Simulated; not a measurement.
# Simulated STM of Cu(110)-(2x1)-Pb, longbridge site, part 2 of 2

Aim: Tersoff-Hamann images and vacuum spectra of Cu(110)-(2x1)-Pb, longbridge site.

Plane-wave DFT, PBE, built-in PAW (the session's first sound run).

So far, work function, upper face (eV): step 2 (relaxation) 3.70.

## Step 3: Band densities for the images (continued)

Band density in the cb plane at fractional x = 0.500, with atoms of Cu and Pb within 0.2 Å of it.

Values in units of 1e-2 Å⁻³, 8 rows by 16 columns, each cell a mean:
```
0.1 0.4 0.8 1.1 0.5 0.7 0.9 1.0 1.0 1.1 0.7 0.1 0.0 0.0 0.0 0.0
0.1 0.4 0.9 9.8 0.6 5.0 6.5 0.9 1.2 1.2 0.4 0.1 0.0 0.0 0.0 0.0
0.1 0.3 0.7 5.8 0.6 3.5 4.5 0.6 0.8 0.6 0.2 0.0 0.0 0.0 0.0 0.0
0.1 0.3 0.6 0.7 0.6 0.8 0.7 0.5 0.4 0.3 0.1 0.0 0.0 0.0 0.0 0.0
0.1 0.3 0.6 1.0 0.6 1.0 0.9 0.5 0.5 0.3 0.1 0.0 0.0 0.0 0.0 0.0
0.1 0.3 0.8 9.8 0.6 5.4 7.1 0.7 0.9 0.8 0.3 0.0 0.0 0.0 0.0 0.0
0.1 0.4 0.9 5.8 0.6 3.0 3.8 0.9 1.1 1.1 0.5 0.1 0.0 0.0 0.0 0.0
0.1 0.4 0.8 0.8 0.5 0.5 0.7 1.0 1.1 1.2 0.7 0.1 0.0 0.0 0.0 0.0
```
Columns run along c (16.0 Å, from fractional 0.27 to 0.93 of the cell), rows up along b (5.1 Å). Atoms in or near the plane, at fractional coordinates: Cu at (0.40, 0.25), Cu at (0.40, 0.75), Cu at (0.51, 0.25), Cu at (0.51, 0.75), Pb at (0.63, 0.00).

Band density in the cb plane at fractional x = 0.500, with atoms of Cu and Pb within 0.2 Å of it.

Values in Å⁻³, 8 rows by 16 columns, each cell a mean:
```
0.00 0.01 0.01 0.02 0.01 0.02 0.02 0.02 0.02 0.02 0.02 0.00 0.00 0.00 0.00 0.00
0.00 0.01 0.02 0.23 0.01 0.12 0.16 0.02 0.02 0.02 0.01 0.00 0.00 0.00 0.00 0.00
0.00 0.01 0.01 0.14 0.01 0.08 0.11 0.01 0.01 0.01 0.00 0.00 0.00 0.00 0.00 0.00
0.00 0.01 0.01 0.01 0.01 0.02 0.01 0.01 0.01 0.01 0.00 0.00 0.00 0.00 0.00 0.00
0.00 0.01 0.01 0.02 0.01 0.02 0.02 0.01 0.01 0.01 0.00 0.00 0.00 0.00 0.00 0.00
0.00 0.01 0.02 0.23 0.01 0.13 0.17 0.01 0.02 0.02 0.01 0.00 0.00 0.00 0.00 0.00
0.00 0.01 0.02 0.14 0.01 0.07 0.09 0.02 0.02 0.02 0.01 0.00 0.00 0.00 0.00 0.00
0.00 0.01 0.01 0.01 0.01 0.01 0.02 0.02 0.02 0.03 0.02 0.00 0.00 0.00 0.00 0.00
```
Columns run along c (16.0 Å, from fractional 0.27 to 0.93 of the cell), rows up along b (5.1 Å). Atoms in or near the plane, at fractional coordinates: Cu at (0.40, 0.25), Cu at (0.40, 0.75), Cu at (0.51, 0.25), Cu at (0.51, 0.75), Pb at (0.63, 0.00).

By hand: a state at energy E under a flat barrier decays with κ = 0.512 √(barrier in eV) Å⁻¹. For the window at +0.1 V the mean barrier is 3.72 − (+0.05) = 3.67 eV, so κ = 0.98 Å⁻¹ for states at the zone centre; the fit gives 1.08 Å⁻¹. It is larger, as for states with momentum along the surface, which decay faster.

Over the biases and setpoints the corrugation runs from 0.26 to 0.68 Å.

## Step 4: A changed input

A run with a changed input: it repeats the earlier run that gave the images with kpoints.mp_grid.grid from [16, 12, 1] to [4, 3, 1]; its output block differs too.

The input, input.yaml:

```yaml
crystal:
  lattice:
    - [3.61, 0.0, 0.0]
    - [0.0, 5.1053109602, 0.0]
    - [0.0, 0.0, 24.2915202365]
  atoms:
    - { symbol: Cu, position: [0.0, 0.0, 0.349916346] }
    - { symbol: Cu, position: [0.0, 0.5, 0.349916346] }
    - { symbol: Cu, position: [0.5, 0.25, 0.4024584565] }
    - { symbol: Cu, position: [0.5, 0.75, 0.4024584565] }
    - { symbol: Cu, position: [0.0, 0.0, 0.4528268102] }
    - { symbol: Cu, position: [0.0, 0.5, 0.4557871993] }
    - { symbol: Cu, position: [0.5, 0.2541268236, 0.5089030041] }
    - { symbol: Cu, position: [0.5, 0.7458731764, 0.5089030041] }
    - { symbol: Cu, position: [0.0, 0.0, 0.5536451925] }
    - { symbol: Cu, position: [0.0, 0.5, 0.5636273668] }
    - { symbol: Pb, position: [0.5, 0.0, 0.6331267544] }
kpoints:
  mp_grid: { grid: [4, 3, 1] }
hamiltonian:
  xc: pbe
scf:
  occupations: { method: fermi_dirac, width: 0.05 }
  convergence: { dr2_threshold: 1.0e-09 }
  n_extra_bands: 23
efield:
  axis: 3
  dipole_correction: true
  ramp_position: 0.97
  ramp_width: 0.06
output:
  band_densities: [{ e_range: [-0.5, 0] }, { e_range: [0, 0.5] }]
  write_potential: true
  write_density: true
  volumetric_format: npy
```

Command:

```bash
dft run input.yaml --threads 4 --pin off --max-ram 6144MiB --backend cpu --events-out ev --progress --plain --runs-dir out
```

It took 17 s on 4 threads of Arm Neoverse V2, shared host; peak memory 1.4 GiB.

| quantity | this run | earlier run | difference |
| --- | --- | --- | --- |
| work function, upper face (eV) | 3.563 | 3.721 | -0.16 |
| work function, lower face (eV) | 4.075 | 4.182 | -0.11 |
| dipole along the normal (e·Å) | 0.05214 | 0.04691 | 0.0052 |
| decay constant at -0.5 V (Å⁻¹) | 1.069 | 1.106 | -0.037 |
| corrugation at -0.5 V, setpoint from 3.5 Å (Å) | 0.4298 | 0.4982 | -0.068 |
| decay constant at +0.5 V (Å⁻¹) | 0.9722 | 0.9382 | 0.034 |
| corrugation at +0.5 V, setpoint from 3.5 Å (Å) | 0.7517 | 0.6685 | 0.083 |

What moves beyond 0.01 in its unit (for the dipole 0.5 % and 5e-5 e·Å, for corrugations under 0.1 Å a tenth of their size): dipole along the normal (+0.00523 e·Å), work function, upper face (-0.158 eV), work function, lower face (-0.107 eV), corrugation at +0.5 V, setpoint from 3.5 Å (+0.0833 Å) and corrugation at -0.5 V, setpoint from 3.5 Å (-0.0684 Å), among others.

The change shows in the results, which are not taken further.

## Step 5: The same run with other settings

An input spoilt on purpose, to show how the run answers: it repeats the earlier run that gave the images with efield.axis from 3 to 0, and scf.max_iter set to 100; its output block differs too.

Edit input.yaml of step 4 so:

```diff
@@ -18,3 +18,3 @@
 kpoints:
-  mp_grid: { grid: [4, 3, 1] }
+  mp_grid: { grid: [16, 12, 1] }
 hamiltonian:
@@ -25,4 +25,5 @@
   n_extra_bands: 23
+  max_iter: 100
 efield:
-  axis: 3
+  axis: 0
   dipole_correction: true
```

Run time: 0.02 s. Hardware: 4 threads; peak memory 0.03 GiB.

The input was rejected at the start.

The program's message: “Error: invalid value for `efield.axis`: must be in [1, 3]; got 0”

The fault put into the input: an axis of 0, outside the range 1 to 3.

## Step 6: Outcome

```
work function                                                         : 3.72 eV
filled states, sample bias -0.1 V, setpoint the mean density at 3.5 Å : corrugation 0.51 Å, highest over Pb
filled states, sample bias -0.5 V, setpoint the mean density at 3.5 Å : corrugation 0.50 Å, highest over Pb
filled states, sample bias -1 V, setpoint the mean density at 3.5 Å   : corrugation 0.61 Å, highest over Pb
empty states, sample bias +0.1 V, setpoint the mean density at 3.5 Å  : corrugation 0.26 Å, highest over Pb
empty states, sample bias +0.5 V, setpoint the mean density at 3.5 Å  : corrugation 0.67 Å, highest over Pb
empty states, sample bias +1 V, setpoint the mean density at 3.5 Å    : corrugation 0.68 Å, highest over Pb
```

The bright spots lie over Pb in the filled states and over Pb in the empty states, with corrugations from 0.26 to 0.68 Å. Between 3 and 5 Å the density falls as exp(−2κz) with κ from 0.94 to 1.13 Å⁻¹, so the current drops by a factor of 6.5 to 9.6 per ångström. Windows of 0.1 eV or less hold few states of the mesh, so their images are sensitive to sampling. The Tersoff-Hamann model takes an s-wave tip and leaves out forces between tip and sample. The in-plane cell was held at the value typed in, not relaxed. Spin-orbit coupling is left out, which matters for the bands of elements this heavy.

[Logs are printed without paths, hosts, clocks, repeated set-up lines and the standing remarks that a program may print on its own settings, such as how far it seeks lower states.]

[Hosts, paths, dates, database ids (printed as entryN), source tags and the programs' standing remarks are cut or masked in the printed files.]
